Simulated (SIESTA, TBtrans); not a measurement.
## 3 atomic layers of Si(001) between NiSi2(001) leads (relaxed at zero bias, lead layers held): electron transport

Which level of theory is enough for the transmission of 3 atomic layers of Si(001) between NiSi2(001) leads (relaxed at zero bias, lead layers held)? The current runs along the third cell vector; the first and last atoms are layers of the leads.

Calculated with SIESTA 5.4.2 and TBtrans 5.4.2; PBE, numerical atomic orbitals (DZP), PseudoDojo norm-conserving files converted to PSML; other levels are named step by step, in the first sound run; inputs show where later runs differ.

This is a report of a sequence of runs, with most program output left out.

## (1) The starting structure

The cell holds 41 atoms: 12 Ni and 29 Si. Its edges and angles: a = 3.847 Å, b = 3.847 Å, c = 38.309 Å, α = 90.0°, β = 90.0°, γ = 90.0°. Regions: left electrode layer, 12 atoms (4 Ni and 8 Si); scattering region, 17 atoms (4 Ni and 13 Si); right electrode layer, 12 atoms (4 Ni and 8 Si). The structure's axis is c.

## (2) Relaxing the channel

The cell was put together by a script, and a conductance hangs on how the channel binds, so the channel relaxes first, in a cell of fixed length. The input lists the atoms that are held; the electrode layers are among them, since they must match the electrode run.

RELAX.fdf

```
SystemLabel RELAX
NumberOfAtoms 41
NumberOfSpecies 2
%block ChemicalSpeciesLabel
  1 28 Ni
  2 14 Si
%endblock ChemicalSpeciesLabel
LatticeConstant 1.0 Ang
%block LatticeVectors
  3.846661 0.000000 0.000000
  0.000000 3.846661 0.000000
  0.000000 0.000000 38.308500
%endblock LatticeVectors
AtomicCoordinatesFormat Ang
%block AtomicCoordinatesAndAtomicSpecies
  0.000000 0.000000 0.680000 1
  1.923330 0.000000 2.040000 2
  0.000000 1.923330 2.040000 2
  1.923330 1.923330 3.400000 1
  1.923330 0.000000 4.760000 2
  0.000000 1.923330 4.760000 2
  0.000000 0.000000 6.120000 1
  1.923330 0.000000 7.480000 2
  0.000000 1.923330 7.480000 2
  1.923330 1.923330 8.840000 1
  1.923330 0.000000 10.200000 2
  0.000000 1.923330 10.200000 2
  0.000000 0.000000 11.560000 1
  1.923330 0.000000 12.920000 2
  0.000000 1.923330 12.920000 2
  1.923330 1.923330 14.280000 1
  1.923330 0.000000 15.640000 2
  0.000000 1.923330 15.640000 2
  0.000000 0.000000 17.100000 2
  1.923330 0.000000 18.474250 2
  1.923330 1.923330 19.848500 2
  1.923330 0.000000 21.308500 2
  0.000000 1.923330 21.308500 2
  0.000000 0.000000 22.668500 1
  1.923330 0.000000 24.028500 2
  0.000000 1.923330 24.028500 2
  1.923330 1.923330 25.388500 1
  1.923330 0.000000 26.748500 2
  0.000000 1.923330 26.748500 2
  0.000000 0.000000 28.108500 1
  1.923330 0.000000 29.468500 2
  0.000000 1.923330 29.468500 2
  1.923330 1.923330 30.828500 1
  1.923330 0.000000 32.188500 2
  0.000000 1.923330 32.188500 2
  0.000000 0.000000 33.548500 1
  1.923330 0.000000 34.908500 2
  0.000000 1.923330 34.908500 2
  1.923330 1.923330 36.268500 1
  1.923330 0.000000 37.628500 2
  0.000000 1.923330 37.628500 2
%endblock AtomicCoordinatesAndAtomicSpecies
XC.Functional GGA
XC.Authors PBE
PAO.BasisSize DZP
PAO.EnergyShift 0.01 Ry
PAO.SplitNorm 0.15
Mesh.Cutoff 200 Ry
ElectronicTemperature 1200 K
Spin non-polarized
MaxSCFIterations 100
SCF.MustConverge false
SCF.DM.Tolerance 0.001
SCF.H.Tolerance 0.01 eV
SCF.Mixer.Method Pulay
SCF.Mixer.Weight 0.1
SCF.Mixer.History 8
WriteMullikenPop 1
%block kgrid.MonkhorstPack
  4 0 0 0.0
  0 4 0 0.0
  0 0 1 0.0
%endblock kgrid.MonkhorstPack
Diag.ParallelOverK true
MD.TypeOfRun Broyden
MD.Steps 14
MD.MaxForceTol 0.1 eV/Ang
MD.MaxDispl 0.15 Ang
Geometry.Must.Converge false
WriteForces true
WriteMDXmol true
%block Geometry.Constraints
  atom [1 -- 12]
  atom [30 -- 41]
%endblock Geometry.Constraints
```

Launch:

```console
$ OMP_NUM_THREADS=1 mpirun -n 4 siesta RELAX.fdf > relax.out
```

The job ended after 5.8 min (4 MPI ranks of Arm Neoverse V1, shared host; peak memory 1.5 GiB).

Relaxation path:

```csv
step,energy less that of the first step (eV)
1,0.0000
2,-0.0531
3,-0.1274
4,-0.1489
```

The atoms that moved most (Å):

| atom | dx | dy | dz | length |
| --- | --- | --- | --- | --- |
| Si17 | 0.000 | 0.000 | -0.116 | 0.116 |
| Si22 | 0.000 | 0.000 | 0.116 | 0.116 |
| Si18 | 0.000 | 0.000 | 0.040 | 0.040 |
| Si23 | 0.000 | 0.000 | -0.040 | 0.040 |
| Si25 | 0.000 | 0.000 | 0.027 | 0.027 |
| Si14 | 0.000 | 0.000 | -0.027 | 0.027 |
| Si19 | 0.000 | 0.000 | 0.020 | 0.020 |
| Si21 | 0.000 | 0.000 | -0.020 | 0.020 |

This step gave:

```yaml
free_energy: -58120.7139 eV
fermi_energy: -3.781 eV
orbitals: 605
largest_force_component_on_a_free_atom: 0.09032 eV/Å
geometry_steps: 5
```

The path lists 4 of the run's 5 geometries; the energy of the last one is missing from the table. From the first geometry to the last the energy changes by -0.152 eV.

## (3) The electrode

This step: PBE, numerical atomic orbitals (DZP), PseudoDojo norm-conserving files converted to PSML; periodic bulk run (SIESTA 5.4.2).

System of this step: principal layer of the lead. The cell holds 12 atoms: 4 Ni and 8 Si. Its edges and angles: a = 3.847 Å, b = 3.847 Å, c = 10.880 Å, α = 90.0°, β = 90.0°, γ = 90.0°. The structure's axis is c.

The half-infinite leads enter through self-energies, which come from the Hamiltonian of one bulk principal layer. This run also gives the lead's Fermi level, to which the junction is matched.

ELEC.fdf

```
SystemLabel ELEC
NumberOfAtoms 12
NumberOfSpecies 2
%block ChemicalSpeciesLabel
  1 28 Ni
  2 14 Si
%endblock ChemicalSpeciesLabel
LatticeConstant 1.0 Ang
%block LatticeVectors
  3.846661 0.000000 0.000000
  0.000000 3.846661 0.000000
  0.000000 0.000000 10.880000
%endblock LatticeVectors
AtomicCoordinatesFormat Ang
%block AtomicCoordinatesAndAtomicSpecies
  0.000000 0.000000 0.680000 1
  1.923330 0.000000 2.040000 2
  0.000000 1.923330 2.040000 2
  1.923330 1.923330 3.400000 1
  1.923330 0.000000 4.760000 2
  0.000000 1.923330 4.760000 2
  0.000000 0.000000 6.120000 1
  1.923330 0.000000 7.480000 2
  0.000000 1.923330 7.480000 2
  1.923330 1.923330 8.840000 1
  1.923330 0.000000 10.200000 2
  0.000000 1.923330 10.200000 2
%endblock AtomicCoordinatesAndAtomicSpecies
XC.Functional GGA
XC.Authors PBE
PAO.BasisSize DZP
PAO.EnergyShift 0.01 Ry
PAO.SplitNorm 0.15
Mesh.Cutoff 300 Ry
ElectronicTemperature 300 K
Spin non-polarized
MaxSCFIterations 200
SCF.MustConverge true
SCF.DM.Tolerance 0.0001
SCF.H.Tolerance 0.001 eV
SCF.Mixer.Method Pulay
SCF.Mixer.Weight 0.05
SCF.Mixer.History 10
WriteMullikenPop 1
%block kgrid.MonkhorstPack
  8 0 0 0.0
  0 8 0 0.0
  0 0 10 0.0
%endblock kgrid.MonkhorstPack
Diag.ParallelOverK true
TS.HS.Save true
TS.DE.Save true
```

Launch:

```console
$ OMP_NUM_THREADS=1 mpirun -n 4 siesta ELEC.fdf > periodic.lead.out
```

It took 58 s on 4 MPI ranks; peak memory 0.95 GiB.

This step gave:

```yaml
free_energy: -19182.5825 eV
fermi_energy: -3.691 eV
orbitals: 180
largest_coupling_past_the_next_principal_layer: 0 eV
```

SIESTA lists orbital radii in bohr. The longest on the lead's atoms, 6.84 bohr, is 3.62 Å, so two such orbitals overlap up to 7.24 Å; the nearest atoms of layers two apart are 12.39 Å apart. The projectors of the pseudopotentials let the Hamiltonian reach a little farther than the overlap.

The open system couples each principal layer to its neighbours alone. The stored Hamiltonian has no element past the next layer.

## (4) Self-consistent junction, 0 V, case PBE, DZP, periodic

This step: PBE, numerical atomic orbitals (DZP), PseudoDojo norm-conserving files converted to PSML; periodic run of the junction (SIESTA 5.4.2).

System of this step: 3 atomic layers of Si(001) between NiSi2(001) leads as built, then relaxed. The cell holds 41 atoms: 12 Ni and 29 Si. Its edges and angles: a = 3.847 Å, b = 3.847 Å, c = 38.309 Å, α = 90.0°, β = 90.0°, γ = 90.0°. Regions: left electrode layer, 12 atoms (4 Ni and 8 Si); scattering region, 17 atoms (4 Ni and 13 Si); right electrode layer, 12 atoms (4 Ni and 8 Si). The structure's axis is c.

The junction runs as a periodic cell, and its Hamiltonian is saved for the transmission.

DEV.fdf

```
SystemLabel DEV
NumberOfAtoms 41
NumberOfSpecies 2
%block ChemicalSpeciesLabel
  1 28 Ni
  2 14 Si
%endblock ChemicalSpeciesLabel
LatticeConstant 1.0 Ang
%block LatticeVectors
  3.846661 0.000000 0.000000
  0.000000 3.846661 0.000000
  0.000000 0.000000 38.308500
%endblock LatticeVectors
AtomicCoordinatesFormat Ang
%block AtomicCoordinatesAndAtomicSpecies
  0.000000 0.000000 0.680000 1
  1.923330 0.000000 2.040000 2
  0.000000 1.923330 2.040000 2
  1.923330 1.923330 3.400000 1
  1.923330 0.000000 4.760000 2
  0.000000 1.923330 4.760000 2
  0.000000 0.000000 6.120000 1
  1.923330 0.000000 7.480000 2
  0.000000 1.923330 7.480000 2
  1.923330 1.923330 8.840000 1
  1.923330 0.000000 10.200000 2
  0.000000 1.923330 10.200000 2
  -0.000000 -0.000000 11.548435 1
  1.923330 -0.000000 12.893500 2
  -0.000000 1.923330 12.904639 2
  1.923330 1.923330 14.269731 1
  1.923330 -0.000000 15.523718 2
  -0.000000 1.923330 15.680146 2
  -0.000000 -0.000000 17.120176 2
  1.923330 -0.000000 18.474193 2
  1.923330 1.923330 19.828415 2
  1.923330 -0.000000 21.424699 2
  -0.000000 1.923330 21.268434 2
  -0.000000 -0.000000 22.677501 1
  1.923330 -0.000000 24.055152 2
  -0.000000 1.923330 24.044545 2
  1.923330 1.923330 25.400244 1
  1.923330 -0.000000 26.751563 2
  -0.000000 1.923330 26.757016 2
  0.000000 0.000000 28.108500 1
  1.923330 0.000000 29.468500 2
  0.000000 1.923330 29.468500 2
  1.923330 1.923330 30.828500 1
  1.923330 0.000000 32.188500 2
  0.000000 1.923330 32.188500 2
  0.000000 0.000000 33.548500 1
  1.923330 0.000000 34.908500 2
  0.000000 1.923330 34.908500 2
  1.923330 1.923330 36.268500 1
  1.923330 0.000000 37.628500 2
  0.000000 1.923330 37.628500 2
%endblock AtomicCoordinatesAndAtomicSpecies
XC.Functional GGA
XC.Authors PBE
PAO.BasisSize DZP
PAO.EnergyShift 0.01 Ry
PAO.SplitNorm 0.15
Mesh.Cutoff 300 Ry
ElectronicTemperature 300 K
Spin non-polarized
MaxSCFIterations 200
SCF.MustConverge true
SCF.DM.Tolerance 0.0001
SCF.H.Tolerance 0.001 eV
SCF.Mixer.Method Pulay
SCF.Mixer.Weight 0.05
SCF.Mixer.History 10
WriteMullikenPop 1
%block kgrid.MonkhorstPack
  8 0 0 0.0
  0 8 0 0.0
  0 0 2 0.0
%endblock kgrid.MonkhorstPack
%block TS.Elecs
  Left
  Right
%endblock TS.Elecs
%block TS.Elec.Left
  HS ELEC.TSHS
  DM-init bulk
  chemical-potential Left
  semi-inf-direction -A3
  electrode-position 1
  bulk true
  Eta 0.0001 eV
  Out-of-core true
  tbt.Out-of-core false
%endblock TS.Elec.Left
%block TS.Elec.Right
  HS ELEC.TSHS
  DM-init bulk
  chemical-potential Right
  semi-inf-direction +A3
  electrode-position end -1
  bulk true
  Eta 0.0001 eV
  Out-of-core true
  tbt.Out-of-core false
%endblock TS.Elec.Right
%block TS.ChemPots
  Left
  Right
%endblock TS.ChemPots
%block TS.ChemPot.Left
  mu V/2
  contour.eq
    begin
      C-Left
      T-Left
    end
%endblock TS.ChemPot.Left
%block TS.Contour.C-Left
  part circle
  from -130.0 eV + V/2 to -10 kT + V/2
  points 40
  method g-legendre
%endblock TS.Contour.C-Left
%block TS.Contour.T-Left
  part tail
  from prev to inf
  points 10
  method g-fermi
%endblock TS.Contour.T-Left
%block TS.ChemPot.Right
  mu -V/2
  contour.eq
    begin
      C-Right
      T-Right
    end
%endblock TS.ChemPot.Right
%block TS.Contour.C-Right
  part circle
  from -130.0 eV - V/2 to -10 kT - V/2
  points 40
  method g-legendre
%endblock TS.Contour.C-Right
%block TS.Contour.T-Right
  part tail
  from prev to inf
  points 10
  method g-fermi
%endblock TS.Contour.T-Right
TS.Elecs.Neglect.Principal true
TS.Contours.Eq.Pole 2.5 eV
%block TS.Contours.nEq
  neq
%endblock TS.Contours.nEq
%block TS.Contour.nEq.neq
  part line
  from -|V|/2 - 5 kT to |V|/2 + 5 kT
  delta 0.02 eV
  method mid-rule
%endblock TS.Contour.nEq.neq
Diag.ParallelOverK true
SaveElectrostaticPotential true
DM.UseSaveDM true
SolutionMethod diagon
TS.HS.Save true
```

Launch:

```console
$ OMP_NUM_THREADS=1 mpirun -n 4 siesta DEV.fdf > periodic.scf0.out
```

It took 8.9 min on 4 MPI ranks; peak memory 1.8 GiB.

Numbers from this step:

* free energy: -58120.2220 eV
* Fermi energy: -3.737 eV
* orbitals: 605
* lead step: 6.84e-4 eV

This run is periodic; the leads' self-energies come in only at the next step. Counted from each run's Fermi level, the end layer's on-site energies lie 6.8e-4 eV from those of the bulk electrode, a small step on average. The largest force on an atom between the electrode layers is 0.36 eV/Å.

## (5) Transmission at zero bias, case PBE, DZP, periodic

This step: PBE, numerical atomic orbitals (DZP), PseudoDojo norm-conserving files converted to PSML; Hamiltonian of the periodic cell between leads' self-energies (TBtrans 5.4.2).

T(E) comes from the Green function of the saved Hamiltonian with both leads attached, energy by energy.

TBT.fdf

```
TS.Voltage 0 eV
TBT.HS DEV.TSHS
%block TBT.k
  14 0 0 0.0
  0 14 0 0.0
  0 0 1 0.0
%endblock TBT.k
%block TBT.Contour.line
  from -1.02 eV to 1.02 eV
  delta 0.04 eV
  method mid-rule
%endblock TBT.Contour.line
TBT.T.Bulk true
TBT.DOS.Gf true
TBT.T.Eig 0
TBT.Elecs.Eta 0.0001 eV
%include DEV.fdf
```

Launch:

```console
$ OMP_NUM_THREADS=1 mpirun -n 4 tbtrans TBT.fdf > periodic.tbt0.out
```

It took 10 min on 4 MPI ranks; peak memory 0.29 GiB.

Numbers from this step:

```
transmission at the Fermi level : 0.3877
open channels of the lead       : 0.9840
conductance                     : 0.3831 G₀
conductance per area            : 2.01e14 S/m²
```

One spin. The transmission by energy, zero at the Fermi level:

```
energy (eV)  transmission
     -1.000         0.402
     -0.920         0.399
     -0.840         0.440
     -0.800         0.430
     -0.720         0.403
     -0.600         0.423
     -0.520         0.398
     -0.440         0.350
     -0.320         0.296
     -0.240         0.285
     -0.160         0.351
     -0.040         0.364
      0.000         0.388
      0.040         0.392
      0.160         0.498
      0.240         0.500
      0.320         0.522
      0.440         0.569
      0.520         0.595
      0.600         0.606
      0.720         0.575
      0.800         0.688
      0.920         0.699
      1.000         0.658
```

At the mean Fermi level; k in fractions of b1, b2. Transmission by k, the first 40 of 100 rows:

| k1 | k2 | weight | t |
| --- | --- | --- | --- |
| -0.4286 | 0 | 0.0102 | 2.61e-10 |
| -0.3571 | 0 | 0.0102 | 0.008096 |
| -0.2857 | 0 | 0.0102 | 0.1128 |
| -0.2143 | 0 | 0.0102 | 0.9563 |
| -0.1429 | 0 | 0.0102 | 1.055 |
| -0.07143 | 0 | 0.0102 | 1.869 |
| 0 | 0 | 0.005102 | 1.914 |
| 0.5 | 0 | 0.005102 | 3.00e-10 |
| -0.4286 | 0.07143 | 0.0102 | 1.98e-10 |
| -0.3571 | 0.07143 | 0.0102 | 5.29e-9 |
| -0.2857 | 0.07143 | 0.0102 | 0.1566 |
| -0.2143 | 0.07143 | 0.0102 | 0.3727 |
| -0.1429 | 0.07143 | 0.0102 | 0.7584 |
| -0.07143 | 0.07143 | 0.0102 | 1.134 |
| 0 | 0.07143 | 0.0102 | 1.863 |
| 0.07143 | 0.07143 | 0.0102 | 1.134 |
| 0.1429 | 0.07143 | 0.0102 | 0.7584 |
| 0.2143 | 0.07143 | 0.0102 | 0.3727 |
| 0.2857 | 0.07143 | 0.0102 | 0.1566 |
| 0.3571 | 0.07143 | 0.0102 | 5.29e-9 |
| 0.4286 | 0.07143 | 0.0102 | 1.98e-10 |
| 0.5 | 0.07143 | 0.0102 | 9.21e-11 |
| -0.4286 | 0.1429 | 0.0102 | 7.54e-9 |
| -0.3571 | 0.1429 | 0.0102 | 2.85e-8 |
| -0.2857 | 0.1429 | 0.0102 | 2.63e-8 |
| -0.2143 | 0.1429 | 0.0102 | 0.8553 |
| -0.1429 | 0.1429 | 0.0102 | 0.8248 |
| -0.07143 | 0.1429 | 0.0102 | 0.7619 |
| 0 | 0.1429 | 0.0102 | 1.011 |
| 0.07143 | 0.1429 | 0.0102 | 0.7619 |
| 0.1429 | 0.1429 | 0.0102 | 0.8248 |
| 0.2143 | 0.1429 | 0.0102 | 0.8553 |
| 0.2857 | 0.1429 | 0.0102 | 2.63e-8 |
| 0.3571 | 0.1429 | 0.0102 | 2.85e-8 |
| 0.4286 | 0.1429 | 0.0102 | 7.54e-9 |
| 0.5 | 0.1429 | 0.0102 | 1.26e-9 |
| -0.4286 | 0.2143 | 0.0102 | 3.57e-7 |
| -0.3571 | 0.2143 | 0.0102 | 0.1018 |
| -0.2857 | 0.2143 | 0.0102 | 0.9892 |
| -0.2143 | 0.2143 | 0.0102 | 0.6658 |

Mulliken DOS an atom, one spin over height of the atomic layer and energy from the Fermi level.

Ten even steps from '0' (0.053 states/eV) to '9' (0.354 states/eV), each cell a mean:
```
533444443445
875665555578
766666655566
534344434344
534444444354
423222223243
523122213243
424454544243
413122213132
959768789596
313122213131
413122213141
412011102141
302111112020
403111113140
102111112010
101111112010
101110111010
101110111010
101110111010
202111212020
302111112030
```
Columns: height of the atomic layer (Å) from 11.5 to 26.8 (not evenly spaced); rows upwards: energy from the Fermi level (eV) from -1 to 1.

One spin. The open channels of the lead by energy, zero at the Fermi level:

```
energy (eV)  open channels of the lead
     -1.000                       1.24
     -0.920                       1.12
     -0.800                      0.994
     -0.720                      0.872
     -0.600                      0.954
     -0.520                      0.933
     -0.440                      0.831
     -0.320                      0.894
     -0.240                      0.841
     -0.160                       1.00
     -0.040                      0.943
      0.000                      0.984
      0.040                       1.02
      0.160                       1.23
      0.240                       1.21
      0.320                       1.37
      0.440                       1.43
      0.520                       1.51
      0.600                       1.53
      0.720                       1.56
      0.800                       1.82
      0.920                       2.02
      1.000                       1.90
```

One spin; device region. Density of states, device against energy, zero at the Fermi level; read off at these points:

energy (eV), density of states, device (states/eV) and a bar from the least value:
```
   -1.000       1.59 ##
   -0.920       1.72 ##
   -0.880       1.96 ####
   -0.800       1.42 #
   -0.720       1.19 
   -0.640       1.37 #
   -0.600       1.28 
   -0.520       1.51 #
   -0.440       1.66 ##
   -0.360       1.49 #
   -0.320       2.33 #####
   -0.240       1.72 ##
   -0.160       1.90 ###
   -0.120       1.65 ##
   -0.040       1.81 ###
    0.000       1.93 ###
    0.040       1.79 ###
    0.120       2.57 ######
    0.160       7.79 ##############################
    0.240       1.96 ####
    0.320       3.58 ###########
    0.360       2.83 #######
    0.440       2.35 #####
    0.520       2.51 ######
    0.600       2.96 ########
    0.640       3.58 ###########
    0.720       2.98 ########
    0.800       3.48 ##########
    0.840       6.54 ########################
    0.880       3.34 ##########
    0.920       3.46 ##########
    1.000       2.83 #######
```

The conductance is 0.383 G0. By hand: With G0 = 2e²/h = 77.48 µS, G = 0.383 × 77.48 µS = 29.7 µS, a resistance of 33.7 kΩ a cell. Per area that is a resistance of 0.00499 Ω µm², or 3.06 fΩ m² once the contact resistance of the lead's 0.9904 channels (thermal mean) is taken off.

(Part 1 of 2 ends here.)

[Logs are printed without paths, hosts, clocks, repeated set-up lines and the standing remarks that a program may print on its own settings, such as how far it seeks lower states.]

[Hosts, paths, dates, database ids (printed as entryN), source tags and the programs' standing remarks are cut or masked in the printed files.]
